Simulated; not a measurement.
**Amorphous HfO2: valence band and core levels**

How wide do site differences make the core lines of amorphous HfO2? Spin–orbit coupling is left out of the bands throughout.

Calculated with an electronic-structure code; DFT, PBE, plane-wave PAW, scalar-relativistic; PAW set soft_1.

**1. The starting structure**

The cell holds 42 atoms: 14 Hf and 28 O. Cell: a = 8.352 Å, b = 8.352 Å, c = 8.352 Å, α = 90.0°, β = 90.0°, γ = 90.0°. How the cell was made: glass; density 8.4 g/cm³; hottest run set to 3500 K; random start, relaxed, three short dynamics runs, relaxed.

**2. Relaxation**

Random starting positions are first pushed apart, with loose settings.

The input, input.yaml:

```yaml
crystal:
  lattice:
    - [8.3517684792, 0.0, 0.0]
    - [0.0, 8.3517684792, 0.0]
    - [0.0, 0.0, 8.3517684792]
  atoms:
    - { symbol: Hf, position: [0.5381643515, 0.3432708698, 0.3690672398] }
    - { symbol: Hf, position: [0.3744967656, 0.9874449902, 0.6327562726] }
    - { symbol: Hf, position: [0.9704891521, 0.2759831364, 0.8947901879] }
    - { symbol: Hf, position: [0.692619621, 0.799769674, 0.9736249402] }
    - { symbol: Hf, position: [0.9092304262, 0.7674444127, 0.5336816651] }
    - { symbol: Hf, position: [0.2297531101, 0.8711518039, 0.1743709351] }
    - { symbol: Hf, position: [0.9600593732, 0.2153844893, 0.4476437069] }
    - { symbol: Hf, position: [0.3084200358, 0.5471710613, 0.6919683795] }
    - { symbol: Hf, position: [0.1175087682, 0.2227526611, 0.1918572243] }
    - { symbol: Hf, position: [0.5059587045, 0.4937110286, 0.8142076305] }
    - { symbol: Hf, position: [0.632639223, 0.1356771828, 0.9677097128] }
    - { symbol: Hf, position: [0.8401653862, 0.0659556595, 0.530986843] }
    - { symbol: Hf, position: [0.1124560665, 0.963134555, 0.3410301688] }
    - { symbol: Hf, position: [0.3859635026, 0.1573053183, 0.8437301854] }
    - { symbol: O, position: [0.2957367076, 0.2525063486, 0.4535539971] }
    - { symbol: O, position: [0.432562142, 0.8857849959, 0.9627223624] }
    - { symbol: O, position: [0.1456892703, 0.5292594625, 0.9563243653] }
    - { symbol: O, position: [0.649163944, 0.6893238299, 0.6541585658] }
    - { symbol: O, position: [0.5116999525, 0.6645716916, 0.2712596728] }
    - { symbol: O, position: [0.2213563942, 0.5532477971, 0.2662883761] }
    - { symbol: O, position: [0.796012979, 0.1049213656, 0.2455333631] }
    - { symbol: O, position: [0.1902391942, 0.3440582553, 0.598253903] }
    - { symbol: O, position: [0.5463322048, 0.8101546522, 0.56427334] }
    - { symbol: O, position: [0.7526926565, 0.9345533277, 0.2642397486] }
    - { symbol: O, position: [0.8447230756, 0.4657169731, 0.1597466337] }
    - { symbol: O, position: [0.7880621285, 0.5028013038, 0.4424141556] }
    - { symbol: O, position: [0.3154946622, 0.4517512472, 0.0081585067] }
    - { symbol: O, position: [0.8873911086, 0.6272443576, 0.8518204957] }
    - { symbol: O, position: [0.4192194005, 0.6982245558, 0.516195322] }
    - { symbol: O, position: [0.3420893277, 0.6869911728, 0.9524302643] }
    - { symbol: O, position: [0.9944544972, 0.8201621401, 0.0034267378] }
    - { symbol: O, position: [0.0141158702, 0.4441689112, 0.5922742245] }
    - { symbol: O, position: [0.1376188068, 0.8275205192, 0.7025882366] }
    - { symbol: O, position: [0.6392692179, 0.7855023945, 0.2983700052] }
    - { symbol: O, position: [0.427525006, 0.0420123141, 0.3571856571] }
    - { symbol: O, position: [0.6009588061, 0.4698233691, 0.1554724217] }
    - { symbol: O, position: [0.0869949862, 0.6353846243, 0.4091685109] }
    - { symbol: O, position: [0.0599810747, 0.4584390819, 0.2954185947] }
    - { symbol: O, position: [0.6205805726, 0.9859648808, 0.6185747739] }
    - { symbol: O, position: [0.6345383313, 0.1021148709, 0.3214532842] }
    - { symbol: O, position: [0.7977827996, 0.9509269029, 0.7640185618] }
    - { symbol: O, position: [0.8189634563, 0.3438859579, 0.6289708361] }
kpoints:
  mp_grid: { grid: [1, 1, 1] }
scf:
  occupations: { method: fermi_dirac, width: 0.1 }
  n_extra_bands: 27
hamiltonian:
  xc: pbe
  pseudopotentials: { kind: paw, paw: { folder: soft_1 } }
output:
  forces: true
basis:
  ecutwfc: 320
relax:
  f_tol: 0.2
  max_steps: 25
```

On the command line:

```bash
$ dft run input.yaml --threads 8 --pin off --max-ram 23552MiB --backend cpu --events-out ev --progress --plain --runs-dir out
```

Numbers of over 12 decimals in the logs are rounded to 6 here.

What it wrote:

```text
Warning: basis.ecutwfc = 320 eV is below the records' recommended 420 eV, and the density's cutoff is lower with it unless basis.ecutrho_ratio is high enough to keep the records' density cutoff: compare with a run at a higher cutoff
scf.n_extra_bands = 27 over 266 filled bands (N_el = 532.0): the run solves 293 bands
Engine: dft, aarch64-unknown-linux-gnu
Pseudopotentials: kind: paw
Pseudopotential: Hf, paw, valence charge 26, recommended cutoff 420 eV (normal), soft_1/Hf.paw
Pseudopotential: O, paw, valence charge 6, recommended cutoff 420 eV (normal), soft_1/O.paw
Functional definition: PBE
  parameter kappa = 0.804
  parameter beta = 0.066725
  exchange = pbe_x(kappa = kappa, mu = beta*pi^2/3)
  correlation = pbe_c(beta = beta)
Crystal: 42 atoms, lattice volume = 582.553 Å³
Basis set: ecut = 320 eV, 7521 PW (Γ), exchange–correlation on 100×100×100 points (8 copies of the dense FFT grid, shifted against one another)
Bands: 293, of which v1, the nominal top of the filled ones, is band 266 counted from 1 (265 counted from 0)
Symmetry: 1 space group operations
Space group: P1 (ITA 1), of the structure as read, at distance tolerance 8.4e-5 Å
k-points: 1
Non-local potential: Hf, projectors of the file, l = 0: 3, l = 1: 2, l = 2: 2, l = 3: 3
Non-local potential: O, projectors of the file, l = 0: 2, l = 1: 2, l = 2: 1
PAW form: soft (Blöchl's): semilocal exchange-correlation on the pseudo side does not see the compensation charge
PAW one-centre angular grid: Hf, 590 points (default); XC on 64 Gauss nodes
PAW one-centre angular grid: O, 110 points (default); XC on 64 Gauss nodes
Initial density: superposition of atomic densities (chi_scale 0.1, normalization cell, long waves of neutral atoms (reshape's long-wave potential 2.32 eV rms, cloud 2.41 Å wide))
Initial wavefunctions: pseudopotential atomic-orbital guess
Functional: x = pbe(κ = 0.804, μ = 0.219515), c = pbe(β = 0.066725)
SCF iter   1: F=—  HF=-236282.005738 eV  |F-HF|=—  |Δ(HF+E_count)|=         —  Δρ=4.79e-1  dr2=4.62e3  ethr=3.10e-3  ⟨swp⟩=6.0  Hψ=1298  notcnv=0
preconditioner: auto → LDOS  [metal: Δε(μ)=0.143 eV  Ē_g=14.180 eV  σ=0.100 eV  W_gap=0.33  n_scr=178 (ndim 8)  ℏωp=31.5 eV  f_vac=0.023  D(μ)=24.04/eV (n_scr^D=202)  β→1.0]
SCF iter   2: F=—  HF=-236113.973908 eV  |F-HF|=—  |Δ(HF+E_count)|=    1.68e2  Δρ=4.13e-1  dr2=1.52e3  ethr=3.10e-3  ⟨swp⟩=14.0  Hψ=2814  notcnv=0  defer=4
SCF iter   3: F=—  HF=-235958.488901 eV  |F-HF|=—  |Δ(HF+E_count)|=    1.55e2  Δρ=1.98e-1  dr2=5.92e2  ethr=3.10e-3  ⟨swp⟩=15.0  Hψ=1584  notcnv=0  defer=3
SCF iter   4: F=—  HF=-235896.784918 eV  |F-HF|=—  |Δ(HF+E_count)|=    6.17e1  Δρ=8.92e-2  dr2=6.14e1  ethr=3.10e-3  ⟨swp⟩=9.0  Hψ=1200  notcnv=0  defer=3
[...]
relax step   5: F+E_penalty+E_count = -235967.59734840 eV  Δ(F+E_penalty+E_count) = -1.487e1 eV  max|allowed force component| = 4.728e0 eV/Å  Δτ_max = 0.1950 Å  (12 SCF iters, dr2 threshold 1.00e-4 eV, accepted)
relax step  10: F+E_penalty+E_count = -236008.33283249 eV  Δ(F+E_penalty+E_count) = -7.326e0 eV  max|allowed force component| = 3.613e0 eV/Å  Δτ_max = 0.1962 Å  (10 SCF iters, dr2 threshold 1.00e-4 eV, accepted)
relax step  15: F+E_penalty+E_count = -236028.66785044 eV  Δ(F+E_penalty+E_count) = -2.535e0 eV  max|allowed force component| = 1.969e0 eV/Å  Δτ_max = 0.1957 Å  (9 SCF iters, dr2 threshold 1.00e-4 eV, accepted)
relax step  20: F+E_penalty+E_count = -236039.31117158 eV  Δ(F+E_penalty+E_count) = -1.287e0 eV  max|allowed force component| = 1.616e0 eV/Å  Δτ_max = 0.1943 Å  (8 SCF iters, dr2 threshold 1.00e-4 eV, accepted)
relax step  25: F+E_penalty+E_count = -236048.47861175 eV  Δ(F+E_penalty+E_count) = -1.353e0 eV  max|allowed force component| = 1.477e0 eV/Å  Δτ_max = 0.1949 Å  (12 SCF iters, accepted)
Step failed. What follows is not a result of the run: it is the report of the last solve that finished, which converged after 12 SCF iterations.
Free energy (F): -236048.478612 eV
Harris-Foulkes:  -236048.478612 eV  (|F-HF|=2.73e-8)
Internal energy: -236048.440354 eV  (E = F + TS)
E sigma→0 (E₀):  -236048.459483 eV
Entropy (-TS):   -0.038258 eV (-0.911 meV/atom)
Fermi energy:    12.322909 eV
--- Per-component energies (eV) ---
  E_band       = -2315.755262
  E_kinetic    = 10460.572950
  E_local      = -121106.104159  (includes V_loc(G=0)·N_el)
  E_nonlocal   = 2342.773340
  E_hartree    = 57140.286083
  E_xc         = -5745.776663
  E_vxc        = -6136.948346  (∫ρ·V_xc dr)
  E_paw        = -112371.614154  (= ΣΔE_a)
  E_vpaw       = -2156.679598  (= ΣTr[D̂ρ^β])
  E_aug_tail   = 0.063929  (compensation charges beyond the density's cutoff)
  E_ewald      = -66768.641680
  E_smearing   = -0.038258  (= −TS)
  E_closure    = -0.000000  (closes the sum)
  Σ components = -236048.478612   (vs F -236048.478612, Δ=0.00e0)
--- Forces (eV/Å), atoms counted from 1 ---
  atom   1  Hf     0.20148982    -0.97034809     0.40931099
  atom   2  Hf    -0.22001644    -0.40593414     0.05691928
  atom   3  Hf    -0.05935883    -0.05125251     0.01479589
  atom   4  Hf     1.06906681     0.61052282    -0.39849727
  atom   5  Hf     0.28311260    -0.36037863    -0.12676175
  atom   6  Hf     0.25869610     0.69578587    -0.49953900
  atom   7  Hf    -0.11937548    -0.16758190     0.02488447
  atom   8  Hf    -0.20900351    -0.43258630     0.19491719
[...]
atom  39  O     -0.26818140    -0.29140785    -0.48369849
  atom  40  O      0.01607723     0.05402031    -0.21121335
  atom  41  O      0.08575660    -0.06865540     0.14280853
  atom  42  O     -0.18832621    -0.04754252     0.22852831
  max |Σ_I F_I| component: 5.42e-5 eV/Å
End of that report.
Error: geometry relaxation did not converge after 25 steps: max|allowed force component| = 1.48e0 eV/Å (threshold 2.0e-1). Raise `relax.max_steps` over both its present limit and 25, loosen `relax.f_tol`, or start from a geometry closer to equilibrium. Where this run's directory can be resumed (`checkpoint.write`), a resume goes on for up to `relax.max_steps` more
```

Elapsed: 76 s, on 8 threads of Arm Neoverse V1, shared host; peak memory 0.69 GiB.

The run stopped without converging, so none of its numbers is a property of the system.

The program's message: “Error: geometry relaxation did not converge after 25 steps: max|allowed force component| = 1.48e0 eV/Å (threshold 2.0e-1). Raise `relax.max_steps` over both its present limit and 25, loosen `relax.f_t …”

[end of part 1 of 7]

[Logs are printed without paths, hosts, clocks, repeated set-up lines and the standing remarks that a program may print on its own settings, such as how far it seeks lower states.]

[Hosts, paths, dates, database ids (printed as entryN), source tags and the programs' standing remarks are cut or masked in the printed files.]

[Maps of the electrostatic potential energy from the program leave out the sawtooth potential of an applied field or a dipole correction, so their vacuum need not be flat; work functions include it.]
